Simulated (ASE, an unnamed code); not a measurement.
# A ladder of settings on Σ3 (112)[1-10] symmetric tilt boundary in MgSe (144 atoms), part 2 of 2

One fixed geometry of Σ3 (112)[1-10] symmetric tilt boundary in MgSe (144 atoms) is solved on a ladder of settings. A setting counts as converged where the r.m.s. difference of forces stays under 1 % of the r.m.s. force.

unnamed code; Kohn-Sham DFT, PBE, PAW (set soft_2, large core), plane waves.

The cell: 72 Mg and 72 Se. The host structure and its lattice constant were typed by rule, without a check against the phase diagram. Sampling is at Γ alone, for a cell whose shortest periodic width is 10 Å.

So far. Step 3 (Functional r2SCAN (small core, 500 eV)): Forces differ from the reference by 88 meV/Å r.m.s., 16 % of their size; the pressure by -1.1 GPa. It took 6.3 min and 20 cycles; the reference's time can't be set against it, since the two runs asked for unlike analyses. Step 4 (Cutoff 200 eV): Forces differ from the reference by 19 meV/Å r.m.s., 3.4 % of their size, over a tolerance of 1 %; the energy by +1326 meV/atom and the pressure by -0.17 GPa. The setting is coarser than the default on purpose.

## (5) Small-core PAW

Another set of potentials is tried, to see how much of the result hangs on them. The valence count goes from 1152 to 1872 electrons, so the frozen core changes too.

This step: Kohn-Sham DFT, PBE, PAW (set soft_2), plane waves (unnamed code).

Input file input.yaml:

```yaml
crystal:
  lattice:
    - [12.49458, 0.0, 0.0]
    - [0.0, 10.20178, 0.0]
    - [0.0, 0.0, 28.85499]
  atoms:
    [... the 144 atom lines of step 2 ...]
kpoints:
  mp_grid: { grid: [1, 1, 1] }
hamiltonian:
  xc: pbe
  pseudopotentials: { kind: paw }
scf:
  occupations: { method: fermi_dirac, width: 0.025 }
output:
  forces: true
  stress: true
  populations: true
  dos:
    method: { smearing: { sigma: 0.15 } }
    de: 0.1
    projected:
      site_lists:
        Mg: [Mg]
        Se: [Se]
        lower_grain: [0, 1, 2, 3, 4, 5, 6, 7, 8, 9, 10, 11, 12, 13, 14, 15, 16, 17, 18, 19, 20, 21, 22, 23, 24, 25, 26, 27, 28, 29, 30, 31, 32, 33, 34, 35, 36, 37, 38, 39, 40, 41, 42, 43, 44, 45, 46, 47, 48, 49, 50, 51, 52, 53, 54, 55, 56, 57, 58, 59, 60, 61, 62, 63, 64, 65, 66, 67, 68, 69, 70, 71]
        upper_grain: [72, 73, 74, 75, 76, 77, 78, 79, 80, 81, 82, 83, 84, 85, 86, 87, 88, 89, 90, 91, 92, 93, 94, 95, 96, 97, 98, 99, 100, 101, 102, 103, 104, 105, 106, 107, 108, 109, 110, 111, 112, 113, 114, 115, 116, 117, 118, 119, 120, 121, 122, 123, 124, 125, 126, 127, 128, 129, 130, 131, 132, 133, 134, 135, 136, 137, 138, 139, 140, 141, 142, 143]
  eigenvalues: true
```

The run is started by

```
> dft run input.yaml --threads 8 --pin off --max-ram 15872MiB --backend cpu --events-out ev --progress --plain --runs-dir out
```

Numbers of over 12 decimals in the logs are rounded to 6 here.

Output:

```text
[...]
Crystal: 144 atoms, lattice volume = 3678.058 Å³
Basis set: ecut = 420 eV, 71667 PW (Γ), exchange–correlation on 180×144×400 points (8 copies of the dense FFT grid, shifted against one another)
Bands: 1124, of which v1, the nominal top of the filled ones, is band 936 counted from 1 (935 counted from 0)
Symmetry: 1 space group operations
[...]
k-points: 1
[...]
SCF iter   1: F=—  HF=-532429.862628 eV  |F-HF|=—  |Δ(HF+E_count)|=         —  Δρ=3.64e-3  dr2=3.43e0  ethr=1.77e-3  ⟨swp⟩=6.0  Hψ=4777  notcnv=0  defer=65
[...]
SCF iter  15: F=—  HF=-532429.361498 eV  |F-HF|=—  |Δ(HF+E_count)|=   2.70e-8  Δρ=1.10e-6  dr2=1.22e-7  ethr=2.25e-11  ⟨swp⟩=2.0  Hψ=1183  notcnv=0  defer=176
SCF iter  16: F=-532429.361498 eV  HF=-532429.361498 eV  |F-HF|=4.56e-8  |Δ(HF+E_count)|=   9.31e-9  Δρ=6.90e-7  dr2=5.55e-8  ethr=5.34e-12  ⟨swp⟩=12.0  Hψ=5630  notcnv=0
SCF 1 converged in 16 iterations: F = -532429.361498 eV  dr2 = 5.55e-8
[...]
SCF converged after 16 iterations
Free energy (F): -532429.361498 eV
[...]
Internal energy: -532429.262537 eV  (E = F + TS)
E sigma→0 (E₀):  -532429.312018 eV
Entropy (-TS):   -0.098961 eV (-0.687 meV/atom)
Fermi energy:    6.029599 eV
[...]
Σ components = -532429.361498   (vs F -532429.361498, Δ=0.00e0)
--- Forces (eV/Å), atoms counted from 1 ---
  atom   1  Mg     0.02485983    -0.54584139     1.68514481
  atom   2  Se     0.04223999    -0.08204057    -0.09536898
  atom   3  Mg    -0.08921697    -0.74298772     1.76377015
  atom   4  Se     0.20091232     0.09999127     0.15158693
[...]
atom 144  Se     0.15869868    -1.02152704    -2.27427955
  max |Σ_I F_I| component: 9.95e-5 eV/Å
--- Stress (GPa, compression-positive) ---
        4.655124       0.037558       0.032436
        0.037558       3.678164       0.365099
        0.032436       0.365099       3.945169
  P = ⅓ Tr σ = 4.0928 GPa (40.928 kbar)
--- Band table (eV) ---
[...]
--- Löwdin populations: 144 sites ---
  site symbol       q [e]
     0     Mg      8.5850
     1     Se     17.2642
     2     Mg      8.5803
[...]
143     Se     17.0880
  spilling = 0.005819 (of n_electrons = 1872.000000)
```

It took 2.9 min on 8 threads of Arm Neoverse V2, shared host; peak memory 8.1 GiB; 23 min of CPU time.

Forces differ from the reference by 1.1 meV/Å r.m.s., 0.20 % of their size; the pressure by -0.033 GPa. It took 2.9 min and 16 cycles; the reference's time can't be set against it, since the two runs asked for unlike analyses.

## (6) Accuracy high

The program's preset is set to high. The cutoff stays at 420 eV, so this doesn't test the plane-wave basis.

This step: Kohn-Sham DFT, PBE, PAW (set soft_2, large core), plane waves (unnamed code).

Changes to input.yaml since step 5:

```diff
@@ -11,3 +11,3 @@
   xc: pbe
-  pseudopotentials: { kind: paw }
+  pseudopotentials: { kind: paw, core: large }
 scf:
@@ -17,5 +17,5 @@
   stress: true
-  populations: true
+  populations: intrinsic
   dos:
-    method: { smearing: { sigma: 0.15 } }
+    method: { smearing: { sigma: 0.08 } }
     de: 0.1
@@ -28 +28,2 @@
   eigenvalues: true
+accuracy: high
```

Output:

```text
[...]
Crystal: 144 atoms, lattice volume = 3678.058 Å³
Basis set: ecut = 420 eV, 71667 PW (Γ), exchange–correlation on 192×160×450 points (8 copies of the dense FFT grid, shifted against one another)
Bands: 720, of which v1, the nominal top of the filled ones, is band 576 counted from 1 (575 counted from 0)
Symmetry: 1 space group operations
[...]
k-points: 1
[...]
SCF iter   1: F=—  HF=-324299.247379 eV  |F-HF|=—  |Δ(HF+E_count)|=         —  Δρ=3.48e-2  dr2=1.75e2  ethr=3.10e-3  ⟨swp⟩=9.0  Hψ=3415  notcnv=0  defer=61
[...]
SCF iter  21: F=—  HF=-324286.832564 eV  |F-HF|=—  |Δ(HF+E_count)|=  3.49e-10  Δρ=1.90e-7  dr2=5.15e-9  ethr=1.00e-12  ⟨swp⟩=5.0  Hψ=2155  notcnv=0
SCF iter  22: F=-324286.832564 eV  HF=-324286.832564 eV  |F-HF|=3.49e-10  |Δ(HF+E_count)|=  5.82e-11  Δρ=5.58e-8  dr2=4.30e-10  ethr=1.00e-12  ⟨swp⟩=3.0  Hψ=1829  notcnv=0
SCF 1 converged in 22 iterations: F = -324286.832564 eV  dr2 = 4.30e-10
[...]
SCF converged after 22 iterations
Free energy (F): -324286.832564 eV
[...]
Internal energy: -324286.733130 eV  (E = F + TS)
E sigma→0 (E₀):  -324286.782847 eV
Entropy (-TS):   -0.099434 eV (-0.691 meV/atom)
Fermi energy:    4.935324 eV
[...]
Σ components = -324286.832564   (vs F -324286.832564, Δ=0.00e0)
--- Forces (eV/Å), atoms counted from 1 ---
  atom   1  Mg     0.02499073    -0.54431653     1.68731876
  atom   2  Se     0.04240472    -0.08219500    -0.09569090
  atom   3  Mg    -0.08932741    -0.74178036     1.76634186
  atom   4  Se     0.20105427     0.09993625     0.15163219
[...]
atom 144  Se     0.15903187    -1.02222390    -2.27526594
  max |Σ_I F_I| component: 1.65e-6 eV/Å
--- Stress (GPa, compression-positive) ---
        4.689156       0.037697       0.032533
        0.037697       3.711083       0.365490
        0.032533       0.365490       3.975974
  P = ⅓ Tr σ = 4.1254 GPa (41.254 kbar)
--- Band table (eV) ---
[...]
--- intrinsic populations: 144 sites ---
  site symbol       q [e]
     0     Mg      8.5840
     1     Se      7.3861
     2     Mg      8.5795
[...]
143     Se      7.3437
  spilling = 0.000000 (of n_electrons = 1152.000000)
```

Elapsed: 1.9 min, on 8 threads; peak memory 6 GiB; 14 min of CPU time.

Forces differ from the reference by 0.019 meV/Å r.m.s., 0.0034 % of their size, well within a tolerance of 1 %.

## (7) A repeat

The input is that of the reference in all keys that bear on the result, so the run is a repeat.

Changes to input.yaml since step 6:

```diff
@@ -17,5 +17,5 @@
   stress: true
-  populations: intrinsic
+  populations: true
   dos:
-    method: { smearing: { sigma: 0.08 } }
+    method: { smearing: { sigma: 0.15 } }
     de: 0.1
@@ -28,2 +28 @@
   eigenvalues: true
-accuracy: high
```

Output:

```text
[...]
Crystal: 144 atoms, lattice volume = 3678.058 Å³
Basis set: ecut = 420 eV, 71667 PW (Γ), exchange–correlation on 180×144×400 points (8 copies of the dense FFT grid, shifted against one another)
Bands: 720, of which v1, the nominal top of the filled ones, is band 576 counted from 1 (575 counted from 0)
Symmetry: 1 space group operations
[...]
k-points: 1
[...]
SCF iter   1: F=—  HF=-324299.247661 eV  |F-HF|=—  |Δ(HF+E_count)|=         —  Δρ=3.48e-2  dr2=1.75e2  ethr=3.10e-3  ⟨swp⟩=9.0  Hψ=3415  notcnv=0  defer=61
[...]
SCF iter  19: F=-324286.832563 eV  HF=-324286.832564 eV  |F-HF|=6.41e-8  |Δ(HF+E_count)|=   5.65e-9  Δρ=6.63e-7  dr2=7.31e-8  ethr=8.68e-12  ⟨swp⟩=20.0  Hψ=4947  notcnv=0
SCF 1 converged in 19 iterations: F = -324286.832563 eV  dr2 = 7.31e-8
[...]
SCF converged after 19 iterations
Free energy (F): -324286.832563 eV
[...]
Internal energy: -324286.733131 eV  (E = F + TS)
E sigma→0 (E₀):  -324286.782847 eV
Entropy (-TS):   -0.099433 eV (-0.691 meV/atom)
Fermi energy:    4.935324 eV
[...]
--- Forces (eV/Å), atoms counted from 1 ---
  atom   1  Mg     0.02499282    -0.54432812     1.68730915
  atom   2  Se     0.04240420    -0.08219463    -0.09568255
  atom   3  Mg    -0.08932911    -0.74178931     1.76633416
  atom   4  Se     0.20105417     0.09993690     0.15164058
  atom   5  Mg    -0.02841524     1.19966906     0.42244158
  atom   6  Se     0.23762444     0.10926774    -0.28504614
  atom   7  Mg    -0.02326200     0.30904644    -0.40715403
  atom   8  Se     0.08270566     0.15088378     0.13055703
  atom   9  Mg    -0.17911397    -0.07110014    -0.27339175
  atom  10  Se    -0.21208133    -0.08543624     0.15895874
  atom  11  Mg     0.01671104    -0.01857616    -0.11778839
  atom  12  Se    -0.32266630     0.16414875     0.05602820
  atom  13  Mg     0.11680755    -0.03898790    -0.05487539
  atom  14  Se    -0.32657086    -0.02878664     0.17430693
[...]
atom 143  Mg    -0.02315305     0.63549608     0.74665400
  atom 144  Se     0.15903158    -1.02220115    -2.27529277
  max |Σ_I F_I| component: 1.23e-5 eV/Å
--- Stress (GPa, compression-positive) ---
        4.689147       0.037697       0.032534
        0.037697       3.711081       0.365488
        0.032534       0.365488       3.975981
  P = ⅓ Tr σ = 4.1254 GPa (41.254 kbar)
--- Band table (eV) ---
[...]
--- Löwdin populations: 144 sites ---
  site symbol       q [e]
     0     Mg      8.5781
     1     Se      7.2682
     2     Mg      8.5738
[...]
143     Se      7.0837
  spilling = 0.009664 (of n_electrons = 1152.000000)
```

Run time: 94 s. Hardware: 8 threads; peak memory 5.8 GiB.

Forces differ from the reference by 0 meV/Å r.m.s., 1.0e-4 % of their size.

## (8) Cost against change

Each row is set against the plane-wave reference (Kohn-Sham DFT, PBE, PAW (set soft_2, large core), plane waves; r.m.s. force component 0.553 eV/Å). Energies are set beside the reference only for runs with its functional, potentials and electron count. The program adds a Pulay correction for the finite basis to its stress, so pressure follows the cutoff otherwise than in a code without one. Times are for 8 threads of Arm Neoverse V2, shared host. The reference's time includes grids, which some other runs skip.

```csv
run,"Δ force, r.m.s. (meV/Å)",share of r.m.s. force (%),Δ energy (meV/atom),Δ pressure (GPa),cycles,time,host memory (GiB)
reference,-,-,-,-,19,99 s,5.8
"functional r2SCAN (small core, 500 eV)",87.7,15.9,-,-1.11,20,6.3 min,13
cutoff 200 eV,18.8,3.40,1326,-0.167,21,40 s,2.3
small-core PAW,1.09,0.197,-,-0.0326,16,2.9 min,8.1
accuracy high,0.019,0.0034,0,0,22,1.9 min,6.0
repeat of the reference,0,1.0e-4,0,0,19,94 s,5.8
```

## (9) The reference in detail

With the settings judged, the reference run is read for its physics.

Neighbours are counted within 2.98 Å (Mg-Se).

Length of the force by element and coordination:

```csv
element,coordination,atoms,mean length of the force (eV/Å),spread,least,most
Mg,all,72,0.618,0.493,0.0818,1.92
Mg,2,3,1.45,0.135,1.27,1.60
Mg,3,6,0.802,0.251,0.445,1.18
Mg,4,57,0.471,0.400,0.0818,1.81
Mg,5,6,1.41,0.343,0.927,1.92
Se,all,72,0.777,0.778,0.110,3.17
Se,2,3,1.94,0.0641,1.88,2.03
Se,3,6,1.03,0.180,0.879,1.37
Se,4,57,0.561,0.69,0.110,3.17
Se,5,6,1.99,0.190,1.70,2.26
```

Löwdin charges by element and coordination (they lack the spilled electrons, 0.077 e an atom on average):

```csv
element,coordination,atoms,mean charge (e),spread,least,most
Mg,all,72,1.38,0.0697,1.11,1.43
Mg,2,3,1.12,0.0063,1.11,1.13
Mg,3,6,1.30,0.0497,1.23,1.36
Mg,4,57,1.39,0.0366,1.28,1.41
Mg,5,6,1.42,0.0047,1.41,1.43
Se,all,72,-1.22,0.102,-1.29,-0.895
Se,2,3,-0.901,0.0064,-0.909,-0.895
Se,3,6,-1.17,0.0386,-1.21,-1.13
Se,4,57,-1.25,0.0757,-1.29,-0.982
Se,5,6,-1.16,0.0617,-1.23,-1.09
```

By region:

```csv
region,atoms,mean length of the force (eV/Å)
lower grain,72,0.69
upper grain,72,0.705
```

States in the cell by windows of 1 eV, zero at the Fermi level; the larger projections on atomic orbitals stand beside the total:

```csv
from (eV),to (eV),total,Se p,lower grain,upper grain,Mg s
-10,-7,0.0,0.0,0.0,0.0,0.0
-7,-6,2.3,1.8,1.4,0.9,0.3
-6,-5,20.3,15.4,8.2,11.8,4.0
-5,-4,88.7,71.3,48.2,39.6,14.7
-4,-3,86.8,77.2,41.9,43.1,6.3
-3,-2,137.7,130.7,68.2,65.9,2.6
-2,-1,69.9,66.4,30.3,37.4,1.0
-1,0,23.4,19.1,11.6,10.2,1.8
0,1,14.8,7.7,4.8,6.8,3.5
1,2,14.7,1.8,4.4,3.0,4.7
2,3,41.8,3.0,7.5,7.0,9.9
3,4,80.2,6.4,15.3,13.8,20.0
4,5,94.2,7.3,13.4,14.1,18.7
```

The curve was stored every 0.10 eV, coarse against its broadening of 0.08 eV, so these counts are rough.

Between -26 and -10 eV lie 144 more states.

The stored curve holds about 573 of the 1152 electrons; the rest, give or take the few that broadening carries across the Fermi level, lie in deeper levels below its range.

The levels nearest the highest filled one (over half full), pooled over k-points and spins:

```csv
level less the highest filled one (eV),occupation
-0.240,2
-0.0315,1.94
-0.0297,1.93
-0.0155,1.88
-0.0061,1.84
0,1.79
0.0909,0.375
0.105,0.232
0.205,0.005
0.224,0.002
0.357,0
0.396,0
```

Planar average of the electrostatic potential energy along the normal, with the Fermi level as zero, after a running mean with a triangular window 4 Å wide at its base:

```csv
height (Å),potential energy (eV)
0.0,-3.64
0.9,-3.54
1.6,-3.43
2.5,-3.37
3.3,-3.40
4.0,-3.46
4.9,-3.58
5.8,-3.65
6.5,-3.66
7.4,-3.66
8.2,-3.67
9.1,-3.72
9.8,-3.81
10.7,-3.89
11.5,-3.95
12.3,-3.99
13.1,-4.04
14.0,-4.04
14.7,-4.05
15.6,-4.03
16.4,-3.98
17.2,-3.92
18.0,-3.86
18.9,-3.79
19.6,-3.75
20.5,-3.72
21.4,-3.67
22.2,-3.62
22.9,-3.59
23.8,-3.51
24.7,-3.41
25.4,-3.38
26.3,-3.38
27.1,-3.46
27.8,-3.58
28.7,-3.64
```

Valence density in the cb plane at fractional x = 0.000, with atoms of Mg and Se within 0.2 Å of it. It is the smooth field of the valence electrons, not physical close to the nuclei.

Values in e/Å³, 13 rows by 16 columns, each cell a mean:
```
 4  0  0  0  0  0  1  6  0  0  0  0  0  0  1  1
 0  0  0  0  0  0  0  0  0  0  0  0  0  0  1  1
 1  0  0  0  0  0  1  1  0  0  0  0  0  0  0  0
 1  0  0  0  2  1  1  0  0  0  0  1  4  0  0  0
 0  0  0  0  8  5  0  0  0  0  0  2  9  0  0  0
 0  0  0  0  0  0  0  0  0  0  0  0  0  0  0  0
 0  0  0  0  1  1  0  0  0  0  0  0  1  0  0  0
 0  0  1  0  1  1  0  0  0  0  0  1  0  0  0  0
 0  0 14  0  1  1  0  0  0 12  3  0  1  0  0  0
 0  0  1  0  0  0  0  0  0  1  0  0  0  0  0  0
 0  0  1  0  0  0  0  0  0  1  0  0  0  0 13  1
 0  1  0  0  0  0  0  0  0  1  1  0  0  0  2  0
 7  0  1  0  0  0  1  9  0  1  1  0  0  0  0  0
```
Columns run along c (16.0 Å, from fractional 0.00 to 0.55 of the cell), rows up along b (10.2 Å). Atoms in or near the plane, at fractional coordinates: Se at (0.08, 0.08), Mg at (0.08, 0.33), Se at (0.17, 0.41), Mg at (0.17, 0.66), Se at (0.25, 0.75), Mg at (0.25, 0.00), Se at (0.33, 0.08), Mg at (0.33, 0.33), Se at (0.42, 0.42), Mg at (0.42, 0.67), Se at (0.00, 0.75), Mg at (0.50, 0.17), Se at (0.50, 0.92).

Electrostatic potential energy in the cb plane at fractional x = 0.000, with atoms of Mg and Se within 0.2 Å of it. With pseudopotentials it is smooth inside the atoms' cores, unlike the true potential.

Ten even steps from '0' (-74 eV) to '9' (9 eV), each cell a mean:
```
99841269999999999999997312799999999999999862
99710038998889999999995000489988899999999987
99720048985468999999996101688754789999999998
99975589971027999999998756898500489999999998
99999999973137999999999999998621589999999962
99999999987778999999999999999877899999999830
89999999999999999999999999999999999999999840
78999999998789999999999999999987899999999985
79999999962137999999999999999622589999999999
89999999840006998888999999998200179988899999
99999999851017987447899999998400279864589999
99999999986578985004899999999855799730168999
89999999999999986215899999999999999841279999
69999999999999998778999999999999999987789999
69999999999999999999999999999999999999999999
89999999999999998778999999999999999987899999
99999999999999984115899999999999999841269999
99988889999999971002799888999999999610038999
99864478999999983004898646899999999720048999
99840058999999998668987102799999999975689999
99852268999999999999997313799999999999999999
99987789999999999999998777899999999999999998
99999999999999999999999989999999999999999975
99988899999999999999999878999999999999999861
```
Columns run along c (16.0 Å, from fractional 0.45 to 1.00 of the cell; values clipped at the 3rd and 97th percentile), rows up along b (10.2 Å). Atoms in or near the plane, at fractional coordinates: Mg at (0.00, 0.00), Mg at (0.50, 0.17), Se at (0.92, 0.25), Mg at (0.92, 0.50), Se at (0.83, 0.58), Mg at (0.83, 0.83), Se at (0.75, 0.92), Mg at (0.75, 0.17), Se at (0.67, 0.26), Mg at (0.67, 0.50), Se at (0.58, 0.59), Mg at (0.58, 0.83), Se at (0.50, 0.92).

Forces differ by site in this geometry: Mg atoms with 5 neighbours bear 1.4 eV/Å on average, against 0.47 eV/Å for those with 4. Mean Löwdin charges: Mg +1.38, Se -1.22 e (they miss 0.97 % of the electrons, so they add up to more than the cell's charge). Within 0.4 eV of the Fermi level the largest share is Se p (72 % of the projected weight).

## (10) Local order

These statistics describe the geometry on which the runs were made.

Density 3.36 g/cm³, 25.54 Å³ an atom.

Pair distribution functions g(r), in bins of 0.1 Å:

```csv
r (Å),total,Mg-Mg,Mg-Se,Se-Se
2.35,0.00,0.00,0.00,0.00
2.45,0.37,0.00,0.74,0.00
2.55,11.40,0.00,22.80,0.00
2.65,0.45,0.00,0.90,0.00
2.75,0.00,0.00,0.00,0.00
2.85,0.14,0.41,0.00,0.14
2.95,0.98,1.95,0.00,1.97
3.05,0.06,0.00,0.00,0.25
3.15,0.00,0.00,0.00,0.00
3.25,0.00,0.00,0.00,0.00
3.35,0.00,0.00,0.00,0.00
3.45,0.19,0.00,0.37,0.00
3.55,0.09,0.00,0.18,0.00
3.65,0.00,0.00,0.00,0.00
3.75,0.00,0.00,0.00,0.00
3.85,0.00,0.00,0.00,0.00
3.95,0.00,0.00,0.00,0.00
4.05,0.17,0.41,0.00,0.27
4.15,10.50,21.10,0.06,20.90
4.25,1.78,2.72,0.69,3.03
4.35,0.00,0.00,0.00,0.00
4.45,0.38,0.74,0.00,0.79
4.55,0.29,0.60,0.00,0.55
4.65,0.00,0.00,0.00,0.00
4.75,0.02,0.00,0.05,0.00
4.85,6.51,0.00,13.00,0.00
4.95,2.84,0.00,5.68,0.00
5.05,0.35,0.75,0.00,0.66
5.15,0.30,0.56,0.00,0.64
5.25,0.00,0.00,0.00,0.00
5.35,0.02,0.00,0.04,0.00
5.45,0.32,0.00,0.65,0.00
5.55,0.00,0.00,0.00,0.00
5.65,0.21,0.43,0.00,0.43
5.75,0.00,0.00,0.00,0.00
5.85,1.74,3.44,0.03,3.44
5.95,1.16,2.02,0.30,2.02
6.05,0.02,0.00,0.05,0.00
6.15,0.00,0.00,0.00,0.00
6.25,0.00,0.00,0.00,0.00
6.35,1.36,0.00,2.72,0.00
6.45,4.14,0.03,8.27,0.00
6.55,1.04,2.15,0.01,1.97
6.65,0.37,0.64,0.00,0.85
```

Bonds by pair of elements; cutoffs follow the first minimum of g(r), held within bounds set by covalent radii, and pairs that aren't listed don't count as bonded:

```csv
pair A-B,cutoff (Å),bonds,mean length (Å),spread (Å),shortest (Å),B about A,A about B
Mg-Se,2.98,282,2.55,0.028,2.48,3.92,3.92
```

How many atoms have how many bonded neighbours:

```csv
element,mean,2,3,4,5
Mg,3.92,3,6,57,6
Se,3.92,3,6,57,6
```

First main peaks of g(r), for some of the pairs, lie near 4.16 Å (Mg-Mg), 2.55 Å (Mg-Se) and 4.17 Å (Se-Se). Counting bonds as in the table, 79 % of Mg atoms have 4 and 79 % of Se atoms have 4 bonded neighbours.

A closer look about Se68, which has 5 bonded neighbours where the commonest count for Se is 4: 8 atoms, nearest first, numbered in the order of the input, with positions taken from that point.

```csv
atom,x,y,z,distance (Å),bonds,Löwdin charge (e),Fx,Fy,Fz (eV/Å)
Se68,0.00,0.00,0.00,0.00,5,-1.09,0.01,1.98,0.44
Mg41,-0.02,2.55,-0.01,2.55,2,1.13,0.02,1.39,0.53
Mg89,2.09,0.89,-1.18,2.56,4,1.28,-0.06,-0.59,-1.35
Mg1,-2.09,-0.87,1.18,2.56,5,1.42,0.02,-0.54,1.69
Mg17,2.07,-0.85,1.25,2.56,5,1.42,0.06,-0.93,1.05
Mg73,-2.09,0.90,-1.19,2.57,4,1.28,-0.02,-0.55,-1.36
Se112,-2.06,-1.65,-1.20,2.90,4,-1.07,-0.09,-1.06,-2.73
Se144,2.06,-1.65,-1.20,2.90,4,-1.08,0.16,-1.02,-2.28
```

The column of bonds counts only the pairs Mg-Se within 2.98 Å; other neighbours, such as metal atoms beside each other in a compound, aren't counted, and periodic images can show an atom twice.

## (11) Summary of results

```json
{"free energy per atom": "-2251.9919 eV/atom", "density": "3.357 g/cm³", "pressure": "4.125 GPa", "r.m.s. force component": "0.5528 eV/Å", "wall time of the 6 DFT runs": "15 min"}
```

What this shows: Tightening the reference moves its forces by 0.0034 % with the preset high at the same cutoff, within the tolerance. No finished run tests a higher cutoff or a denser k-mesh on its own, so convergence there is open, and in a cell without a clear gap sampling can be the largest error. Of the other numerical variants, cutoff 200 eV (3.4 %) lies over 1 %. The change to small-core PAW moves the forces by 1.1 meV/Å r.m.s. (0.20 %). Left aside here: functional r2SCAN (small core, 500 eV) (88 meV/Å).

Counting bands leaves a spacing of only 0.091 eV (at Γ alone), which the smearing bridges: 7 levels are partly filled by over 2 %, so a gap, if any, is small at this level. Forces differ by site in this geometry: Mg atoms with 5 neighbours bear 1.4 eV/Å on average, against 0.47 eV/Å for those with 4. Counting bonds as in the table, 79 % of Mg atoms have 4 and 79 % of Se atoms have 4 bonded neighbours.

What to keep in mind: The geometry was built by rule, was displaced at random and isn't relaxed at this level: its force components are 0.55 eV/Å r.m.s. The pressure of 4.1 GPa belongs to a cell and atoms that aren't relaxed at this level.

[Logs are printed without paths, hosts, clocks, repeated set-up lines and the standing remarks that a program may print on its own settings, such as how far it seeks lower states.]

[Hosts, paths, dates, database ids (printed as entryN), source tags and the programs' standing remarks are cut or masked in the printed files.]
